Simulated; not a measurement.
# C on Ca(100): change of the work function, part 3 of 6

Aim: the work function of Ca(100) at several coverages of C (bridge site), and the dipole that each adsorbate carries.

Plane-wave DFT, PBE, built-in PAW.

So far, work function, upper face (eV): step 2 (the clean slab) 2.75; step 3 (37 atoms, coverage 0.111 ML, cell 3x3) 2.75.

In doubt: Bader basins on short bonds can need a finer grid, which would bear on Bader charges.

### Step 4. Adsorbate added, k-mesh 4×4×1, coverage 0.25 ML

System of this step: Ca16C (C/Ca(100)). The cell holds 17 atoms: 16 Ca and 1 C. Its edges and angles: a = 7.891 Å, b = 7.891 Å, c = 27.711 Å, α = 90.0°, β = 90.0°, γ = 90.0°. Vacuum lies along c.

Another coverage, to see how the dipoles act on each other as their distance changes.

Contents of input.yaml:

```yaml
crystal:
  lattice:
    - [7.891311678, 0.0, 0.0]
    - [0.0, 7.891311678, 0.0]
    - [0.0, 0.0, 27.7111661143]
  atoms:
    - { symbol: Ca, position: [0.25, 0.25, 0.3247788261] }
    - { symbol: Ca, position: [0.0, 0.0, 0.4254602622] }
    - { symbol: Ca, position: [0.25, 0.25, 0.5233818496] }
    - { symbol: Ca, position: [0.0, 0.0, 0.6186406382] }
    - { symbol: Ca, position: [0.25, 0.75, 0.3247788261] }
    - { symbol: Ca, position: [0.0, 0.5, 0.4254602622] }
    - { symbol: Ca, position: [0.25, 0.75, 0.5233818496] }
    - { symbol: Ca, position: [0.0, 0.5, 0.6186406382] }
    - { symbol: Ca, position: [0.75, 0.25, 0.3247788261] }
    - { symbol: Ca, position: [0.5, 0.0, 0.4254602622] }
    - { symbol: Ca, position: [0.75, 0.25, 0.5233818496] }
    - { symbol: Ca, position: [0.5, 0.0, 0.6186406382] }
    - { symbol: Ca, position: [0.75, 0.75, 0.3247788261] }
    - { symbol: Ca, position: [0.5, 0.5, 0.4254602622] }
    - { symbol: Ca, position: [0.75, 0.75, 0.5233818496] }
    - { symbol: Ca, position: [0.5, 0.5, 0.6186406382] }
    - { symbol: C, position: [0.25, 0.0, 0.6752211739] }
kpoints:
  mp_grid: { grid: [4, 4, 1] }
hamiltonian:
  xc: pbe
scf:
  occupations: { method: fermi_dirac, width: 0.1 }
  convergence: { dr2_threshold: 1.0e-08 }
efield:
  axis: 3
  dipole_correction: true
  ramp_position: 0.97
  ramp_width: 0.06
relax:
  f_tol: 0.02
  max_steps: 60
  constraints: [{ sites: [0, 1, 4, 5, 8, 9, 12, 13] }]
output:
  bader: true
  dos: { projected: true, e_range: [-8, 4] }
  write_potential: true
  write_density: true
  volumetric_format: npy
  elf: true
```

Command:

```sh
$ dft run input.yaml --threads 8 --pin off --max-ram 12288MiB --backend cpu --events-out ev --progress --plain --runs-dir out
```

Numbers of over 12 decimals in the logs are rounded to 6 here.

The program printed:

```text
[...]
Crystal: 17 atoms, lattice volume = 1725.652 Å³
Basis set: ecut = 420 eV, 33781 PW (Γ), exchange–correlation on 108×108×384 points (8 copies of the dense FFT grid, shifted against one another)
Bands: 99, of which v1, the nominal top of the filled ones, is band 82 counted from 1 (81 counted from 0)
Symmetry: 4 space group operations
[...]
k-points: 9 of 16
[...]
SCF iter   1: F=—  HF=-29313.016834 eV  |F-HF|=—  |Δ(HF+E_count)|=         —  Δρ=4.06e-3  dr2=2.59e0  ethr=1.77e-3  p=-0.434 e·Å  D=-4.55e-2 V/Å  ΔV_dip=1.26 eV  dr2_dipole=3.57e-3  V_vac-E_F(+/−)=3.88/2.62 eV  ⟨swp⟩=19.7  Hψ=6161  notcnv=0
[...]
SCF iter  11: F=-29312.927251 eV  HF=-29312.927251 eV  |F-HF|=4.69e-10  |Δ(HF+E_count)|=   3.18e-8  Δρ=1.56e-7  dr2=1.25e-9  ethr=6.10e-12  p=-0.373 e·Å  D=-3.91e-2 V/Å  ΔV_dip=1.08 eV  dr2_dipole=7.28e-12  V_vac-E_F(+/−)=3.88/2.79 eV  ⟨swp⟩=13.7  Hψ=6912  notcnv=0
SCF 1 converged in 11 iterations: F = -29312.927251 eV  dr2 = 1.25e-9
[...]
relax step   1: F+E_penalty+E_count = -29312.92725070 eV  Δ(F+E_penalty+E_count) = +0.000e0 eV  max|allowed force component| = 1.557e0 eV/Å  Δτ_max = 0.0000 Å  (11 SCF iters, accepted)
[...]
SCF iter   1: F=—  HF=-29313.707649 eV  |F-HF|=—  |Δ(HF+E_count)|=         —  Δρ=1.02e-2  dr2=9.26e0  ethr=3.10e-3  p=-0.373 e·Å  D=-3.91e-2 V/Å  ΔV_dip=1.08 eV  dr2_dipole=1.83e0  V_vac-E_F(+/−)=3.94/2.85 eV  ⟨swp⟩=4.1  Hψ=1851  notcnv=0
[...]
SCF iter  12: F=-29313.287192 eV  HF=-29313.287192 eV  |F-HF|=2.16e-9  |Δ(HF+E_count)|=   1.03e-8  Δρ=1.83e-7  dr2=1.19e-9  ethr=6.10e-12  p=-0.324 e·Å  D=-3.40e-2 V/Å  ΔV_dip=0.94 eV  dr2_dipole=2.60e-11  V_vac-E_F(+/−)=3.73/2.79 eV  ⟨swp⟩=11.2  Hψ=6488  notcnv=0
SCF 2 converged in 12 iterations: F = -29313.287192 eV  dr2 = 1.19e-9
[...]
relax step   2: F+E_penalty+E_count = -29313.28719160 eV  Δ(F+E_penalty+E_count) = -3.599e-1 eV  max|allowed force component| = 7.758e-1 eV/Å  Δτ_max = 0.1949 Å  (12 SCF iters, accepted)
[...]
SCF iter  11: F=-29313.435393 eV  HF=-29313.435393 eV  |F-HF|=9.09e-11  |Δ(HF+E_count)|=   1.01e-8  Δρ=1.46e-7  dr2=6.47e-10  ethr=1.00e-12  p=-0.265 e·Å  D=-2.78e-2 V/Å  ΔV_dip=0.77 eV  dr2_dipole=2.47e-11  V_vac-E_F(+/−)=3.56/2.79 eV  ⟨swp⟩=10.3  Hψ=5987  notcnv=0
SCF 3 converged in 11 iterations: F = -29313.435393 eV  dr2 = 6.47e-10
relax step   3: F+E_penalty+E_count = -29313.43539253 eV  Δ(F+E_penalty+E_count) = -1.482e-1 eV  max|allowed force component| = 4.644e-1 eV/Å  Δτ_max = 0.1948 Å  (11 SCF iters, accepted)
[... from here on, the SCF cycles and remarks between the steps are left out ...]
relax step   4: F+E_penalty+E_count = -29313.55332094 eV  Δ(F+E_penalty+E_count) = -1.179e-1 eV  max|allowed force component| = 4.774e-1 eV/Å  Δτ_max = 0.1951 Å  (10 SCF iters, accepted)
relax step   5: F+E_penalty+E_count = -29313.68038572 eV  Δ(F+E_penalty+E_count) = -1.271e-1 eV  max|allowed force component| = 5.832e-1 eV/Å  Δτ_max = 0.1935 Å  (10 SCF iters, accepted)
relax step   6: F+E_penalty+E_count = -29313.84145407 eV  Δ(F+E_penalty+E_count) = -1.611e-1 eV  max|allowed force component| = 7.631e-1 eV/Å  Δτ_max = 0.1951 Å  (10 SCF iters, accepted)
relax step   7: F+E_penalty+E_count = -29314.05146047 eV  Δ(F+E_penalty+E_count) = -2.100e-1 eV  max|allowed force component| = 1.021e0 eV/Å  Δτ_max = 0.1902 Å  (9 SCF iters, accepted)
relax step   8: F+E_penalty+E_count = -29314.33688003 eV  Δ(F+E_penalty+E_count) = -2.854e-1 eV  max|allowed force component| = 1.334e0 eV/Å  Δτ_max = 0.1950 Å  (9 SCF iters, accepted)
relax step   9: F+E_penalty+E_count = -29314.69118042 eV  Δ(F+E_penalty+E_count) = -3.543e-1 eV  max|allowed force component| = 1.593e0 eV/Å  Δτ_max = 0.1932 Å  (9 SCF iters, accepted)
relax step  10: F+E_penalty+E_count = -29315.10958887 eV  Δ(F+E_penalty+E_count) = -4.184e-1 eV  max|allowed force component| = 1.639e0 eV/Å  Δτ_max = 0.1948 Å  (9 SCF iters, accepted)
relax step  11: F+E_penalty+E_count = -29315.48268414 eV  Δ(F+E_penalty+E_count) = -3.731e-1 eV  max|allowed force component| = 1.311e0 eV/Å  Δτ_max = 0.1937 Å  (9 SCF iters, accepted)
relax step  12: F+E_penalty+E_count = -29315.72589508 eV  Δ(F+E_penalty+E_count) = -2.432e-1 eV  max|allowed force component| = 4.255e-1 eV/Å  Δτ_max = 0.1949 Å  (9 SCF iters, accepted)
relax step  13: F+E_penalty+E_count = -29315.85771387 eV  Δ(F+E_penalty+E_count) = -1.318e-1 eV  max|allowed force component| = 1.710e-1 eV/Å  Δτ_max = 0.1995 Å  (9 SCF iters, accepted)
relax step  14: F+E_penalty+E_count = -29315.91637721 eV  Δ(F+E_penalty+E_count) = -5.866e-2 eV  max|allowed force component| = 8.899e-2 eV/Å  Δτ_max = 0.2000 Å  (10 SCF iters, accepted)
relax step  15: F+E_penalty+E_count = -29315.92863777 eV  Δ(F+E_penalty+E_count) = -1.226e-2 eV  max|allowed force component| = 8.903e-2 eV/Å  Δτ_max = 0.1723 Å  (10 SCF iters, accepted)
relax step  16: F+E_penalty+E_count = -29315.92933409 eV  Δ(F+E_penalty+E_count) = -6.963e-4 eV  max|allowed force component| = 4.720e-2 eV/Å  Δτ_max = 0.0350 Å  (9 SCF iters, accepted)
SCF iter   1: F=—  HF=-29315.928696 eV  |F-HF|=—  |Δ(HF+E_count)|=         —  Δρ=1.18e-4  dr2=6.71e-4  ethr=9.43e-6  p=0.013 e·Å  D=1.34e-3 V/Å  ΔV_dip=-0.04 eV  dr2_dipole=3.10e-8  V_vac-E_F(+/−)=2.73/2.77 eV  ⟨swp⟩=3.0  Hψ=1498  notcnv=0
[...]
SCF iter   7: F=-29315.929663 eV  HF=-29315.929663 eV  |F-HF|=7.31e-10  |Δ(HF+E_count)|=   6.28e-9  Δρ=2.08e-7  dr2=1.76e-9  ethr=6.10e-12  p=0.012 e·Å  D=1.31e-3 V/Å  ΔV_dip=-0.04 eV  dr2_dipole=1.32e-10  V_vac-E_F(+/−)=2.73/2.77 eV  ⟨swp⟩=10.9  Hψ=5829  notcnv=0
SCF 17 converged in 7 iterations: F = -29315.929663 eV  dr2 = 1.76e-9
relax step  17: F+E_penalty+E_count = -29315.92966342 eV  Δ(F+E_penalty+E_count) = -3.293e-4 eV  max|allowed force component| = 1.724e-3 eV/Å  Δτ_max = 0.0081 Å  (7 SCF iters, accepted)
[...]
SCF converged after 7 iterations
Free energy (F): -29315.929663 eV
[...]
Internal energy: -29315.314798 eV  (E = F + TS)
E sigma→0 (E₀):  -29315.622231 eV
Entropy (-TS):   -0.614865 eV (-36.169 meV/atom)
Fermi energy:    0.387680 eV
Dipole field:    D = 0.001302 V/Å  (p = 0.012420 e·Å, saw-weighted, corrected)
Work function:   Φ+ = 2.7351 eV   Φ− = 2.7711 eV
[...]
--- Forces (eV/Å), atoms counted from 1 ---
  atom   1  Ca     0.00000000     0.00350058     0.15213348
  atom   2  Ca    -0.04385519     0.00000000    -0.16737517
  atom   3  Ca     0.00000000    -0.00085848    -0.00113018
  atom   4  Ca    -0.00051985     0.00000000     0.00172419
  atom   5  Ca     0.00000000    -0.00350058     0.15213348
  atom   6  Ca     0.01872668     0.00000000    -0.11996755
  atom   7  Ca     0.00000000     0.00085848    -0.00113018
  atom   8  Ca    -0.00056537     0.00000000     0.00008340
  atom   9  Ca     0.00000000     0.01679079     0.13444407
  atom  10  Ca     0.04385519     0.00000000    -0.16737517
  atom  11  Ca     0.00000000     0.00068437    -0.00026666
  atom  12  Ca     0.00051985     0.00000000     0.00172419
  atom  13  Ca     0.00000000    -0.01679079     0.13444407
  atom  14  Ca    -0.01872668     0.00000000    -0.11996755
  atom  15  Ca     0.00000000    -0.00068437    -0.00026666
  atom  16  Ca     0.00056537     0.00000000     0.00008340
  atom  17  C      0.00000000     0.00000000     0.00070824
  max |Σ_I F_I| component: 6.20e-7 eV/Å
--- Band table (eV; the first three rows and the last of 9) ---
  k-point 0: bands = [... 78 lower, -0.1140, 0.0557, 0.2738, 0.3407, 0.4513, 0.4710, 0.4783, 0.6522, ... 13 higher]
  k-point 1: bands = [... 78 lower, -0.0038, 0.0847, 0.1512, 0.1721, 0.4876, 0.4932, 0.6420, 0.7013, ... 13 higher]
  k-point 2: bands = [... 78 lower, -0.0945, -0.0426, 0.2318, 0.2721, 0.3917, 0.6055, 0.6371, 0.6547, ... 13 higher]
  k-point 8: bands = [... 78 lower, -0.2004, 0.0635, 0.3131, 0.3698, 0.4230, 0.8881, 1.0137, 1.0665, ... 13 higher]
--- Relaxed structure (17 steps of the walk, 17 accepted, 0 SCFs on fresh bases) ---
  F+E_penalty+E_count = -29315.92966342 eV   max|allowed force component| = 1.724e-3 eV/Å
  atoms:
    - { symbol: Ca, position: [0.25, 0.25, 0.3247788261] }
    - { symbol: Ca, position: [0.0, 0.0, 0.4254602622] }
    - { symbol: Ca, position: [0.25, 0.241233, 0.528521] }
    - { symbol: Ca, position: [0.00694508, 0.0, 0.621988] }
    - { symbol: Ca, position: [0.25, 0.75, 0.3247788261] }
    - { symbol: Ca, position: [0.0, 0.5, 0.4254602622] }
    - { symbol: Ca, position: [0.25, 0.758767, 0.528521] }
    - { symbol: Ca, position: [-0.00671827, 0.5, 0.623186] }
    - { symbol: Ca, position: [0.75, 0.25, 0.3247788261] }
    - { symbol: Ca, position: [0.5, 0.0, 0.4254602622] }
    - { symbol: Ca, position: [0.75, 0.254358, 0.523926] }
    - { symbol: Ca, position: [0.493055, 0.0, 0.621988] }
    - { symbol: Ca, position: [0.75, 0.75, 0.3247788261] }
    - { symbol: Ca, position: [0.5, 0.5, 0.4254602622] }
    - { symbol: Ca, position: [0.75, 0.745642, 0.523926] }
    - { symbol: Ca, position: [0.506718, 0.5, 0.623186] }
    - { symbol: C, position: [0.25, 0.0, 0.577194] }
--- Bader charges: 17 sites ---
  site symbol  charge [e]  shift [e]
     0     Ca     -0.2167     0.0000
     1     Ca      0.1789     0.0000
     2     Ca      0.9899     0.0003
     3     Ca      0.8815     0.0005
     4     Ca     -0.2167     0.0000
     5     Ca      0.2541     0.0000
     6     Ca      0.9899     0.0003
     7     Ca     -0.4746     0.0000
     8     Ca     -0.2306     0.0000
     9     Ca      0.1789     0.0000
    10     Ca     -0.1846     0.0000
    11     Ca      0.8815     0.0005
    12     Ca     -0.2305     0.0000
    13     Ca      0.2541     0.0000
    14     Ca     -0.1844     0.0000
    15     Ca     -0.4745     0.0000
    16      C     -2.3962     0.0016
  estimated error of the sums over rays = 5.9e-4 e
```

Elapsed: 9.8 min, on 8 threads of Intel Xeon Platinum 8259CL at 2.50GHz (Skylake/Cascade Lake), shared host; peak memory 5.9 GiB; 67 min of CPU time.

Relaxation path:

| step | energy less that of the first step (eV) | largest force component (eV/Å) |
| --- | --- | --- |
| 1 | 0.0000 | 1.5568 |
| 2 | -0.3599 | 0.7758 |
| 3 | -0.5081 | 0.4644 |
| 4 | -0.6261 | 0.4774 |
| 5 | -0.7531 | 0.5832 |
| 6 | -0.9142 | 0.7631 |
| 7 | -1.1242 | 1.0210 |
| 8 | -1.4096 | 1.3336 |
| 9 | -1.7639 | 1.5932 |
| 10 | -2.1823 | 1.6394 |
| 11 | -2.5554 | 1.3107 |
| 12 | -2.7986 | 0.4255 |
| 13 | -2.9305 | 0.1710 |
| 14 | -2.9891 | 0.0890 |
| 15 | -3.0014 | 0.0890 |
| 16 | -3.0021 | 0.0472 |
| 17 | -3.0024 | 0.0017 |

The run keeps the 4 symmetry operations that it works with, so distortions that break them were not tested.

The atoms that moved most (Å):

| atom | dx | dy | dz | length |
| --- | --- | --- | --- | --- |
| C17 | 0.000 | 0.000 | -2.716 | 2.716 |
| Ca7 | 0.000 | 0.069 | 0.142 | 0.158 |
| Ca3 | 0.000 | -0.069 | 0.142 | 0.158 |
| Ca8 | -0.053 | 0.000 | 0.126 | 0.137 |
| Ca16 | 0.053 | 0.000 | 0.126 | 0.137 |
| Ca4 | 0.055 | 0.000 | 0.093 | 0.108 |
| Ca12 | -0.055 | 0.000 | 0.093 | 0.108 |
| Ca11 | 0.000 | 0.034 | 0.015 | 0.038 |

Final coordinates:

```xyz
17
Lattice="7.8913 0.0000 0.0000 0.0000 7.8913 0.0000 0.0000 0.0000 27.7112" Properties=species:S:1:pos:R:3
Ca    1.9728    1.9728    9.0000
Ca    0.0000    0.0000   11.7900
Ca    1.9728    1.9036   14.6459
Ca    0.0548    0.0000   17.2360
Ca    1.9728    5.9185    9.0000
Ca    0.0000    3.9457   11.7900
Ca    1.9728    5.9877   14.6459
Ca   -0.0530    3.9457   17.2692
Ca    5.9185    1.9728    9.0000
Ca    3.9457    0.0000   11.7900
Ca    5.9185    2.0072   14.5186
Ca    3.8909    0.0000   17.2360
Ca    5.9185    5.9185    9.0000
Ca    3.9457    3.9457   11.7900
Ca    5.9185    5.8841   14.5186
Ca    3.9987    3.9457   17.2692
C     1.9728    0.0000   15.9947
```

Numbers from this step:

```yaml
energy_at_zero_smearing: -29315.6222 eV
work_function_upper_face: 2.735 eV
work_function_lower_face: 2.771 eV
dipole_along_the_normal: 0.01242 e·Å
step_between_the_vacuum_levels: -0.03608 eV
```

The density of states has structure finer than the step of the table below, so its rows give means over 0.25 eV, whole bins alone (the curve runs from -8 to 0.54 eV). Peaks (eV: height): -0.690: 46.6, -0.330: 25.6, -0.150: 27.7, 0.090: 46.8, 0.210: 24.0, 0.300: 28.5, 0.450: 45.6.

Density of states against energy, zero at the Fermi level; means over each step:

energy (eV), density of states (states/eV a cell) and a bar:
```
    -4.00        0.0 
    -3.75        0.0 
    -3.50        2.3 ###
    -3.25        3.2 #####
    -3.00        2.6 ####
    -2.75        7.6 ############
    -2.50        2.9 ####
    -2.25        7.4 ###########
    -2.00        7.3 ###########
    -1.75       12.7 ####################
    -1.50       10.0 ###############
    -1.25       15.4 ########################
    -1.00       11.8 ##################
    -0.75       14.9 #######################
    -0.50       12.4 ###################
    -0.25       17.9 ############################
     0.00       18.6 #############################
     0.25       19.4 ##############################
```

Projected DOS per atom over height of the atomic layer and energy from the Fermi level. Layers: Ca4 Ca4 Ca4 C Ca4 from below.

Ten even steps from '_' (0.00 states/eV) to '@' (2.78 states/eV), each cell a mean:
```
______::__
____..::..
......==..
::::..**..
::::..@@..
......@@..
......==..
..........
......__..
__________
__________
__________
__________
__________
__________
__________
__________
__________
__________
__________
__________
__________
```
Columns: height of the atomic layer (Å) from 9 to 17.3 (not evenly spaced); rows upwards: energy from the Fermi level (eV) from -7.96 to 0.545.

Valence density in the ca plane at fractional y = 0.000, with atoms of Ca and C within 0.2 Å of it. It is the smooth field of the valence electrons, not physical close to the nuclei.

Ten steps, logarithmic in the rise over the least value, from '0' (0.0 e/Å³) to '9' (6.3 e/Å³), each cell a mean:
```
00001111124899841111111114799851000000000000
00001111113577531111111112577531000000000000
00001111111233211111111111233210000000000000
00011111111111111111111111111100000000000000
00011111111111111111111111111000000000000000
00011111111111111111111111111000000000000000
00011111111111111111111111111100000000000000
00001111111243211111111111233210000000000000
00001111113577531111111112577531000000000000
00001111124899841111111114799851000000000000
00001111125899852111111125899852000000000000
00001111113788741111111224799741000000000000
00001111112455421111112334566420000000000000
00011111111122111111123555433210000000000000
00011111111111111111235666532100000000000000
00011111111111111111235677532100000000000000
00011111111111111111234666532100000000000000
00011111111122111111123455433210000000000000
00001111112455421111112334566420000000000000
00001111114788741111111224799741000000000000
00001111125899852111111125899852000000000000
```
Columns run along c (16.0 Å, from fractional 0.26 to 0.84 of the cell), rows up along a (7.9 Å). Atoms in or near the plane, at fractional coordinates: Ca at (0.43, 0.00), Ca at (0.62, 0.01), Ca at (0.43, 0.50), Ca at (0.62, 0.49), C at (0.58, 0.25).

Electrostatic potential energy in the ca plane at fractional y = 0.000, with atoms of Ca and C within 0.2 Å of it. With pseudopotentials it is smooth inside the atoms' cores, unlike the true potential.

Ten even steps from '0' (-51 eV) to '9' (4 eV), each cell a mean:
```
99999999986200268999999987200268999999999999
99999999998533579999999998644688999999999999
99999999998877889999999999877889999999999999
99999999999999999999999999999999999999999999
99999999999999999999999999999999999999999999
99999999999999999999999999999999999999999999
99999999999999999999999999999999999999999999
99999999998877889999999999877889999999999999
99999999998533579999999998644688999999999999
99999999986100268999999987200268999999999999
99999999986100168999999986100158999999999999
99999999987301378999999997300368999999999999
99999999998755789999999998755688999999999999
99999999999888899999999878888899999999999999
99999999999999999999998413799999999999999999
99999999999999999999998100699999999999999999
99999999999999999999998413899999999999999999
99999999999888899999999878888899999999999999
99999999998755789999999998755688999999999999
99999999987300378999999997300368999999999999
99999999986100168999999986100158999999999999
```
Columns run along c (16.0 Å, from fractional 0.26 to 0.84 of the cell; values clipped at the 3rd and 97th percentile), rows up along a (7.9 Å). Atoms in or near the plane, at fractional coordinates: Ca at (0.43, 0.00), Ca at (0.62, 0.01), Ca at (0.43, 0.50), Ca at (0.62, 0.49), C at (0.58, 0.25).

ELF in the ca plane at fractional y = 0.000, with atoms of Ca and C within 0.2 Å of it. It is the smooth field of the valence electrons, not physical close to the nuclei.

Ten even steps from '0' (0.00) to '9' (0.85), each cell a mean:
```
46777776215999950245443105999961001100000000
56777776312799720355554201699730012110000000
56777776520133102566555421123200122110000000
56776666642100135776556653110012332110000000
56666566665333467776556777543334432110000000
56666566665333467776556777543334432110000000
56776666642100135776556653110012332110000000
56777776520133102566555421133200122110000000
56777776312799720355554202699730012110000000
46777776215999960245443105999961001100000000
46777775216999960144443115999971001100000000
56778776304999940134445423899961001100000000
56778776411477410233467863367520001000000000
56777777531011012333579998521100011000000000
56766666654211234423589867974211111000000000
56666666665433455423589615997432221000000000
56766666654211234423589867974211111000000000
56777777531011012333579998521100011000000000
56778776411477410233467863367520001000000000
56778776304999940134445423899961001100000000
46777775216999960144443115999971001100000000
```
Columns run along c (16.0 Å, from fractional 0.26 to 0.84 of the cell), rows up along a (7.9 Å). Atoms in or near the plane, at fractional coordinates: Ca at (0.43, 0.00), Ca at (0.62, 0.01), Ca at (0.43, 0.50), Ca at (0.62, 0.49), C at (0.58, 0.25).

The relaxation took 17 steps and lowered the energy by 3.0 eV; the largest force on the free atoms ends at 0.0017 eV/Å.

By hand: a sheet of dipoles makes a step −p/(ε₀A) in the electron's potential. With e/ε₀ = 180.95 V·Å, p = 0.01242 e·Å and A = 62.27 Å², that is −180.95 × (0.01242) / 62.27 = -0.036 eV, and the two vacuum levels of the run differ by -0.036 eV.

The covered face has 2.74 eV, -0.01 eV against the clean one; the bare back face has moved by -0.00 eV, a measure of how thin the slab is. The added atoms end 1.3 Å under the highest substrate atom on average, so this is no overlayer any more.

[end of part 3 of 6]

[Logs are printed without paths, hosts, clocks, repeated set-up lines and the standing remarks that a program may print on its own settings, such as how far it seeks lower states.]

[Hosts, paths, dates, database ids (printed as entryN), source tags and the programs' standing remarks are cut or masked in the printed files.]

[Maps of the electrostatic potential energy from the program leave out the sawtooth potential of an applied field or a dipole correction, so their vacuum need not be flat; planar profiles and work functions include it.]

[The density of states shown here was stored with 400 of the rows of the run's finer table, so its peaks can read low, often by over a quarter, or be missed, and its means over a window can be off by a tenth or more.]
